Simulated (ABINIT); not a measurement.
Entries from a set of simulations; values are calculated unless marked as measured. Some values are withheld and marked by numbers in brackets.

CsGeH3 (Pm-3m): zone-centre phonons. Symmetry: Pm-3m, No. 221, cubic system. Conventional cell: a = 4.092 Å, b = 4.092 Å, c = 4.092 Å, α = 90.00°, β = 90.00°, γ = 90.00°. Nearest to Cs lie 12 H at 2.89 Å. Ge has 6 H at 2.05 Å nearest. Nearest to H lie 2 Ge at 2.05 Å and 4 Cs at 2.89 Å and 8 H at 2.89 Å. Farther neighbours are not listed. The calculation used DFT LDA, scalar-relativistic, plane waves, PseudoDojo norm-conserving pseudopotentials in ABINIT 10.8.3, with cutoff 35 Ha, 6×6×6 k-mesh, nonlocal form Legendre, Gaussian occupations, smearing width 0.01 Ha, q point (0, 0, 0), tolvrs 1.00e-10 in one of its runs. The space group after relaxation is Pm-3m, the volume per atom is 13.7 Å³ and the highest optical zone-centre mode (no LO-TO term) is 793.9 cm⁻¹. The lowest optical zone-centre mode is [1] and for “imaginary optical modes at the zone centre (no q mesh in this session)” the answer is yes. The structure was built from a prototype and need not be the compound's stable phase. These are harmonic frequencies at zero temperature: anharmonic shifts and linewidths and thermal expansion are left out. Spin-orbit coupling is left out, which can matter for the heavy elements here. In a metal the frequencies hang on the k mesh and the smearing, most of all near Kohn anomalies.

**Question.** What are the withheld values?

[1] lowest optical zone-centre mode (CsGeH3): -1716 cm⁻¹. At the LDA level the optical modes of CsGeH3 (Pm-3m) at the zone centre run from 1716i to 794 cm⁻¹, so the structure is a saddle point, with 3 modes beyond 10i cm⁻¹ there.

Wall times in the study that this comes from, which may hold more runs than are used here (ABINIT, LDA, CsGeH3, 5 atoms), on shared hosts:

| run | k-mesh | cutoff | hardware | runs | wall time |
| --- | --- | --- | --- | --- | --- |
| single point | 4×4×4 | 35 Ha | 4 MPI ranks of Arm Neoverse V2 | 1 | 15 s |
| relax cell and atoms | 4×4×4 | 35 Ha | 4 MPI ranks of Arm Neoverse V2 | 2 | 17 s to 1.7 min each |
| relax cell and atoms | 6×6×6 | 43 Ha | 4 MPI ranks of Arm Neoverse V2 | 1 | 2.2 min |
| single point | 6×6×6 | 35 Ha | 4 MPI ranks of Arm Neoverse V2 | 1 | 33 s |
| zone-centre linear response | 6×6×6 | 35 Ha | 4 MPI ranks of Arm Neoverse V2 | 1 | 2.9 min |
| zone-centre analysis | 6×6×6 | 35 Ha | 1 thread of Arm Neoverse V2 | 2 | 0.5 to 0.51 s each |

Each time is that of one step. Some steps read the files of earlier runs, which need not all be listed here.

[Hosts, paths, dates, database ids (printed as entryN), source tags and the programs' standing remarks are cut or masked in the printed files.]
